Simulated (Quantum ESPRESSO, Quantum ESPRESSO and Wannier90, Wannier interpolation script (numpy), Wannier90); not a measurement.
# Hall response across a series of ordered alloys, starting from Fe

Aim: follow the Hall response as one element replaces the other on one lattice, starting from Fe.

Main program and level: Quantum ESPRESSO and Wannier90; PBE, plane waves, spinors with spin–orbit coupling; Wannier interpolation.

This is a report of a sequence of runs, with most program output left out.

## (1) Starting point

Symmetry: Im-3m, No. 229, cubic system. The conventional cell has a = 2.867 Å, b = 2.867 Å, c = 2.867 Å, α = 90.00°, β = 90.00°, γ = 90.00°. Nearest to Fe lie 8 Fe at 2.48 Å. ordered bcc cell at the summed volumes of the elements.

Ordered bcc cell at the summed volumes of the elements.

 

## (2) The state with spin–orbit coupling, Quantum ESPRESSO

Anomalous and spin Hall currents need spin–orbit coupling here, so the states are spinors from the start. The run fixes the density and the energy scale for the windows of the Wannier step. With the coupling on, the direction of the moments lowers the symmetry and decides which components may be finite.

Starting order: parallel moments, majority spin along (0.00, 0.00, 1.00).

Input file scf.in:

```
&control
  calculation = 'scf', prefix = 'w', outdir = './tmp', pseudo_dir = './pseudo'
/
&system
  ibrav = 0, nat = 1, ntyp = 1
  ecutwfc = 77
  occupations = 'smearing', smearing = 'fd', degauss = 0.003675
  nbnd = 29
  noncolin = .true., lspinorb = .true.
  starting_magnetization(1) = 0.244, angle1(1) = 0.0000, angle2(1) = 0.0000
/
&electrons
  conv_thr = 1e-09, mixing_beta = 0.4, mixing_mode = 'plain', electron_maxstep = 100
/
CELL_PARAMETERS angstrom
 -1.43338141 1.43338141 1.43338141
 1.43338141 -1.43338141 1.43338141
 1.43338141 1.43338141 -1.43338141
ATOMIC_SPECIES
 Fe 1.0 Fe.upf
ATOMIC_POSITIONS crystal
 Fe 0.00000000 0.00000000 0.00000000
K_POINTS automatic
 10 10 10 0 0 0
```

Launch:

```console
$ OMP_NUM_THREADS=1 mpirun -n 4 pw.x -nk 4 -in scf.in > scf.out
```

Wall time 34 s (4 MPI ranks of Arm Neoverse V1, shared host); 2.2 min of CPU time.

This step gave:

```yaml
fermi_energy: 17.70 eV
magnetization: 0, 0, 2.24 μB
absolute_magnetization: 2.41 μB
```

The run ends ferromagnetic, in the typed pattern.

## (3) Non-self-consistent run

This interface needs every point of a uniform mesh, without symmetry, and many empty states for the outer window.

Input file nscf.in:

```
&control
  calculation = 'nscf', prefix = 'w', outdir = './tmp', pseudo_dir = './pseudo', verbosity = 'low'
/
&system
  ibrav = 0, nat = 1, ntyp = 1
  ecutwfc = 77
  occupations = 'smearing', smearing = 'fd', degauss = 0.003675
  nbnd = 46
  noncolin = .true., lspinorb = .true.
  starting_magnetization(1) = 0.244, angle1(1) = 0.0000, angle2(1) = 0.0000
  nosym = .true., noinv = .true.
/
&electrons
  conv_thr = 1e-09, mixing_beta = 0.4, mixing_mode = 'plain', electron_maxstep = 100, diago_full_acc = .true.
/
CELL_PARAMETERS angstrom
 -1.43338141 1.43338141 1.43338141
 1.43338141 -1.43338141 1.43338141
 1.43338141 1.43338141 -1.43338141
ATOMIC_SPECIES
 Fe 1.0 Fe.upf
ATOMIC_POSITIONS crystal
 Fe 0.00000000 0.00000000 0.00000000
K_POINTS crystal
343
 0.0000000000 0.0000000000 0.0000000000 0.00291545
 0.0000000000 0.0000000000 0.1428571429 0.00291545
 0.0000000000 0.0000000000 0.2857142857 0.00291545
 ... (the rest of the uniform mesh)
```

Launch:

```console
$ OMP_NUM_THREADS=1 mpirun -n 4 pw.x -nk 4 -in nscf.in > nscf.out
```

Elapsed: 99 s, on 4 MPI ranks; 6.6 min of CPU time.

## (4) Overlaps, projections and spin matrices

Overlaps between neighbouring points give spreads and the position operator; the spin matrices serve the spin current.

Input file pw2wan.in:

```
&inputpp
  outdir = './tmp', prefix = 'w', seedname = 'w'
  write_mmn = .true., write_amn = .true., write_spn = .true., spn_formatted = .true.
/
```

Launch:

```console
$ OMP_NUM_THREADS=1 mpirun -n 4 pw2wannier90.x -in pw2wan.in > pw2wannier90.out
```

Run time: 36 s. Hardware: 4 MPI ranks.

## (5) Wannier90

The subspace is chosen for smoothness across the zone with the frozen states kept; with no localisation steps the functions are the projections of the trial orbitals on that subspace.

Input file w.win:

```
num_wann = 18
num_bands = 38
exclude_bands = 1-8
dis_win_max = 68.44
dis_froz_max = 20.7
dis_num_iter = 40
dis_conv_tol = 1e-7
dis_mix_ratio = 0.8
num_iter = 0
conv_tol = 1e-6
conv_window = 4
num_print_cycles = 50
guiding_centres = true
spinors = true
spn_formatted = true
write_u_matrices = true
begin projections
f=0.000000,0.000000,0.000000:s;p;d
end projections
begin unit_cell_cart
ang
 -1.43338141 1.43338141 1.43338141
 1.43338141 -1.43338141 1.43338141
 1.43338141 1.43338141 -1.43338141
end unit_cell_cart
begin atoms_frac
Fe 0.00000000 0.00000000 0.00000000
end atoms_frac
mp_grid = 7 7 7
begin kpoints
 0.0000000000 0.0000000000 0.0000000000
 0.0000000000 0.0000000000 0.1428571429
 0.0000000000 0.0000000000 0.2857142857
 ... (the rest of the uniform mesh)
end kpoints
```

Launch:

```console
$ OMP_NUM_THREADS=1 mpirun -n 4 wannier90.x w > wannier90.out
```

Wannier90's subspace iteration was stopped at its cap, which is common practice; the check of the interpolation is the first test of the model.

Numbers from this step:

- gauge-invariant spread: 10.00 Å²
- diagonal spread: 8.65e-6 Å²
- off-diagonal spread: 8.219 Å²
- total spread: 18.22 Å²

Interpolated by postw90 (geninterp) along a path through the zone, the model misses the run's bands near the Fermi energy by 7.6 meV r.m.s. (55 meV at most).

## (6) Interpolation on dense meshes

The Berry curvature peaks sharply where spin–orbit coupling splits states near the Fermi energy, so the sum is repeated on finer meshes, and a temperature smooths the occupation step.

A script takes Wannier90's subspace and gauge as they are, with no iterations of its own, and reads the exact spin matrices. Pairs of states closer than 0.02 eV are damped in the spin and orbital sums (the key broadening serves the optics alone). Meshes are rounded to multiples of the Wannier mesh, and the results are averaged over the point group, which imposes its zeros and equalities. The key l_leaves_out drops the listed p shells from the orbital operator. Vectors are given as (σ_yz, σ_zx, σ_xy). The axis is that of the majority spin, which the programs print as a positive magnetization (up less down electrons); the magnetic moment of electrons points against their spin, so papers that count along it give the other sign.

Input file berry.in:

```
seed = w
model = wannier90
reduce_mesh = true
fermi_energy = 17.69609
temperature = 300
threads = 4
electrons = 8
moments = -0.000 -0.000 2.318
meshes = 49 49 49  105 105 105  154 154 154
outer_window = 9.31 68.44
frozen_window = 9.31 20.7
l_leaves_out = 2  # p shells of the metals
broadening = 0.1
plane = -0.0 -0.5 -0.5  0 1 0  0 0 1
plane_points = 61
node_window = 0.2
node_mesh = 14
```

Launch:

```console
$ python berry.py berry.in
```

It took 91 s on 4 threads; peak memory 0.49 GiB; 5.5 min of CPU time.

The model follows the run's bands within 1.5 eV of the Fermi energy to 7.6 meV r.m.s. and 55 meV at worst, inside the 50 and 400 meV that were set as limits.

On the meshes from coarse to fine the Hall conductivity along the spin axis at 300 K reads -784, -751 and -758 S/cm. The last step changes it by about 1 %, so at the Fermi energy the sum has settled for this model.

On the meshes from coarse to fine the spin Hall component z:xy at 300 K reads 113, 100 and 105 (hbar/e) S/cm. The last step changes it by about 5 %.

T = 300 K, mesh [154, 154, 154]. Table of anomalous Hall conductivity, xy by shift of the Fermi energy, zero at the neutral filling:

shift of the Fermi energy (eV), anomalous Hall conductivity, xy (S/cm) and a bar from the least value:
```
    -1.50        375 #############################
    -1.35        418 ##############################
    -1.20       -856 ########
    -1.05      -1291 
    -0.95      -1277 
    -0.80        403 ##############################
    -0.65        322 ############################
    -0.50        -17 ######################
    -0.35       -336 #################
    -0.20       -625 ############
    -0.05       -780 #########
     0.00       -758 #########
     0.05       -700 ##########
     0.20       -708 ##########
     0.35       -412 ###############
     0.50       -394 ################
     0.65       -382 ################
     0.80       -366 ################
     0.95       -346 #################
     1.05       -348 #################
     1.20       -371 ################
     1.35       -388 ################
     1.50       -419 ###############
```

T = 300 K, mesh [154, 154, 154]. Table of spin Hall conductivity, z:xy by shift of the Fermi energy, zero at the neutral filling:

```csv
shift of the Fermi energy (eV),"spin Hall conductivity, z:xy ((hbar/e) S/cm)"
-1.50,-204
-1.40,-212
-1.30,-284
-1.20,-132
-1.10,-11.4
-1.00,570
-0.90,604
-0.80,33
-0.65,-24.3
-0.55,-10.9
-0.45,49.5
-0.35,84
-0.25,96.4
-0.15,55.4
-0.05,104
0.00,105
0.05,68.8
0.15,31.6
0.25,2.9
0.35,-63.8
0.45,-81.4
0.55,-87.8
0.65,-89.4
0.80,-80.4
0.90,-69.7
1.00,-56.1
1.10,-43.4
1.20,-31.3
1.30,-18.9
1.40,-4.4
1.50,21.2
```

## (7) SCF on spinors, Quantum ESPRESSO

The next member (share of Co 1/4) is run with the same steps, on meshes that follow the cell.

Starting order: parallel moments, majority spin along (0.00, 0.00, 1.00).

Input file scf.in:

```
&control
  calculation = 'scf', prefix = 'w', outdir = './tmp', pseudo_dir = './pseudo'
/
&system
  ibrav = 0, nat = 4, ntyp = 2
  ecutwfc = 82
  occupations = 'smearing', smearing = 'fd', degauss = 0.003675
  nbnd = 107
  noncolin = .true., lspinorb = .true.
  starting_magnetization(1) = 0.159, angle1(1) = 0.0000, angle2(1) = 0.0000
  starting_magnetization(2) = 0.244, angle1(2) = 0.0000, angle2(2) = 0.0000
/
&electrons
  conv_thr = 1e-09, mixing_beta = 0.4, mixing_mode = 'plain', electron_maxstep = 100
/
CELL_PARAMETERS angstrom
 0.00000000 2.85290562 2.85290562
 2.85290562 0.00000000 2.85290562
 2.85290562 2.85290562 0.00000000
ATOMIC_SPECIES
 Co 1.0 Co.upf
 Fe 1.0 Fe.upf
ATOMIC_POSITIONS crystal
 Co 0.00000000 0.00000000 0.00000000
 Fe 0.25000000 0.25000000 0.25000000
 Fe 0.50000000 0.50000000 0.50000000
 Fe 0.75000000 0.75000000 0.75000000
K_POINTS automatic
 6 6 6 0 0 0
```

Launch:

```console
$ OMP_NUM_THREADS=1 mpirun -n 4 pw.x -nk 4 -in scf.in > scf.out
```

Wall time 4 min (4 MPI ranks); 16 min of CPU time.

Read from the output:

```yaml
fermi_energy: 18.18 eV
magnetization: 0, 0, 9.42 μB
absolute_magnetization: 10.11 μB
```

The run ends ferromagnetic, in the typed pattern.

## (8) Subspace and localisation

Wannier90 is run for this member, with up to 200 localisation steps.

Input file w.win:

```
num_wann = 72
num_bands = 146
exclude_bands = 1-32
dis_win_max = 66.73
dis_froz_max = 21.18
dis_num_iter = 200
dis_conv_tol = 1e-7
dis_mix_ratio = 0.8
num_iter = 200
conv_tol = 1e-6
conv_window = 4
num_print_cycles = 50
guiding_centres = true
spinors = true
spn_formatted = true
write_u_matrices = true
begin projections
f=0.000000,0.000000,0.000000:s;p;d
f=0.250000,0.250000,0.250000:s;p;d
f=0.500000,0.500000,0.500000:s;p;d
f=0.750000,0.750000,0.750000:s;p;d
end projections
begin unit_cell_cart
ang
 0.00000000 2.85290562 2.85290562
 2.85290562 0.00000000 2.85290562
 2.85290562 2.85290562 0.00000000
end unit_cell_cart
begin atoms_frac
Co 0.00000000 0.00000000 0.00000000
Fe 0.25000000 0.25000000 0.25000000
Fe 0.50000000 0.50000000 0.50000000
Fe 0.75000000 0.75000000 0.75000000
end atoms_frac
mp_grid = 4 4 4
begin kpoints
 0.0000000000 0.0000000000 0.0000000000
 0.0000000000 0.0000000000 0.2500000000
 0.0000000000 0.0000000000 0.5000000000
 ... (the rest of the uniform mesh)
end kpoints
```

Launch:

```console
$ OMP_NUM_THREADS=1 mpirun -n 4 wannier90.x w > wannier90.out
```

Wannier90's subspace iteration was stopped at its cap, which is common practice; the check of the interpolation is the first test of the model.

This step gave:

| Quantity | Value |
| --- | --- |
| gauge-invariant spread | 40.49 Å² |
| diagonal spread | 0.002999 Å² |
| off-diagonal spread | 9.755 Å² |
| total spread | 50.25 Å² |

Interpolated by postw90 (geninterp) along a path through the zone, the model misses the run's bands near the Fermi energy by 9 meV r.m.s. (55 meV at most).

## (9) Interpolation on dense meshes

The same sums are made on Wannier90's model.

Input file berry.in:

```
seed = w
model = wannier90
reduce_mesh = true
fermi_energy = 18.18464
temperature = 300
threads = 4
electrons = 33
moments = -0.000 -0.000 1.819  0.000 0.000 2.714  -0.000 -0.000 2.466  0.000 0.000 2.714
meshes = 16 16 16  32 32 32  48 48 48
outer_window = 9.37 66.73
frozen_window = 9.37 21.18
broadening = 0.2
plane = -0.5 -0.0 -0.5  1 0 0  0 0 1
plane_points = 61
node_window = 0.2
node_mesh = 10
```

Launch:

```console
$ python berry.py berry.in
```

It took 2.8 min on 4 threads; peak memory 1.2 GiB.

The model follows the run's bands within 1.5 eV of the Fermi energy to 9 meV r.m.s. and 55 meV at worst, inside the 50 and 400 meV that were set as limits.

On the meshes from coarse to fine the Hall conductivity along the spin axis at 300 K reads -163, -3 and -391 S/cm. The last step changes it by about 99 %, so the sum is not converged.

On the meshes from coarse to fine the spin Hall component z:xy at 300 K reads -48, -41 and -36 (hbar/e) S/cm. The last step changes it by about 13 %, so the sum is not converged.

## (10) The other members

The remaining members follow the same steps, on meshes that follow the cell. Their meshes and the values on the three meshes of the zone sum are listed; a run whose values don't stand shows the reason.

```csv
run,SCF mesh,Wannier mesh,finest sum,net moment (μB),"Hall value where the run is magnetic, else spin Hall, on the three meshes"
"share of Co 1/2, CsCl order",7×7×7,5×5×5,90×90×90,4.54,"-251, -234, -238"
share of Co 3/4,7×7×7,4×4×4,48×48×48,8.02,the model could not be checked on a path
```

## (11) Side by side

```csv
run,Hall conductivity along the spin axis (S/cm),spin Hall conductivity ((hbar/e) S/cm),"miss along the path near the Fermi energy, r.m.s. (eV)"
share of Co 0,-758,105,0.0076
share of Co 1/4,-391,-36,0.009
"share of Co 1/2, CsCl order",-238,4,0.023
```

The runs together. The anomalous Hall conductivity by shift of the Fermi energy, zero at the neutral filling:

```csv
shift of the Fermi energy (eV),share of Co 0 (S/cm),share of Co 1/4 (S/cm),"share of Co 1/2, CsCl order (S/cm)"
-1.50,375,-865,940
-1.40,590,-1996,-32.9
-1.35,418,-1330,-185
-1.25,-477,181,-366
-1.20,-856,212,-479
-1.10,-1042,318,-446
-1.00,-1595,451,-260
-0.95,-1277,367,-293
-0.85,232,106,-156
-0.75,434,-475,-78.1
-0.70,366,-939,-140
-0.60,352,-679,-120
-0.55,225,-479,-122
-0.45,-153,-516,-126
-0.35,-336,-545,-96.9
-0.30,-410,-256,-117
-0.20,-625,-470,-201
-0.10,-794,-207,-198
-0.05,-780,-224,-197
0.00,-758,-391,-238
0.05,-700,-465,-276
0.10,-667,-440,-264
0.20,-708,-554,-136
0.30,-452,-857,-240
0.35,-412,-368,-422
0.45,-397,-306,-824
0.55,-390,7.4,-545
0.60,-386,112,-417
0.70,-373,315,-339
0.75,-367,302,-216
0.85,-365,434,337
0.95,-346,150,87.5
1.00,-346,70.4,-1978
1.10,-352,-314,-2844
1.20,-371,-1053,-237
1.25,-381,-1005,-49
1.35,-388,-1008,72.5
1.40,-391,-809,53.9
1.50,-419,-303,79.5
```

## (12) Results

| Property | Result |
| --- | --- |
| Hall conductivity along the spin axis, share of Co 0 | -758 S/cm |
| Hall conductivity along the spin axis, share of Co 1/4 | -391 S/cm, in doubt |
| Hall conductivity along the spin axis, share of Co 1/2, CsCl order | -238 S/cm |

What this shows: Along the series the Hall conductivity along the spin axis reads -758, -391? and -238 S/cm (? marks a value in doubt); its largest size is found for share of Co 0. The cells are built from the volumes of the elements and weren't relaxed. In doubt for share of Co 0: the spin Hall value (on the coarsest mesh the averaging over the point group removed a part that isn't small against it). In doubt for share of Co 1/4: the Hall value (not converged in the mesh; on the coarsest mesh the averaging over the point group removed a part that isn't small against it) and the spin Hall value (not converged in the mesh; on the coarsest mesh the averaging over the point group removed a part that isn't small against it). In doubt for share of Co 1/2, CsCl order: the spin Hall value (its sign changes between the meshes; on the coarsest mesh the averaging over the point group removed a part that isn't small against it). The net moments of the self-consistent runs, an atom, are 2.24 μB (share of Co 0), 2.35 μB (share of Co 1/4), 2.27 μB (share of Co 1/2, CsCl order) and 2.00 μB (share of Co 3/4). The key l_leaves_out is set in some of the runs alone, so the orbital Hall values in their logs rest on different operators. Only the intrinsic part is computed; wherever there are carriers, scattering adds side-jump and skew parts of either sign. The typed magnetic state was kept; it was not shown to be the lowest, and a real sample may order otherwise. The atoms were not relaxed.

[Logs and program files are shortened in this print: banners, set-up blocks, solver, clock and traceback lines can be left out without a mark of their own.]

[Logs are printed without paths, hosts, clocks, repeated set-up lines and the standing remarks that a program may print on its own settings, such as how far it seeks lower states.]

[Hosts, paths, dates, database ids (printed as entryN), source tags and the programs' standing remarks are cut or masked in the printed files.]

[Where a cell is said to come from a database of computed structures, the database is the Materials Project.]

[Lattice constants of own cells that a recipe calls measured were typed without a cited source.]

[This study's Quantum ESPRESSO runs used version 7.5.]
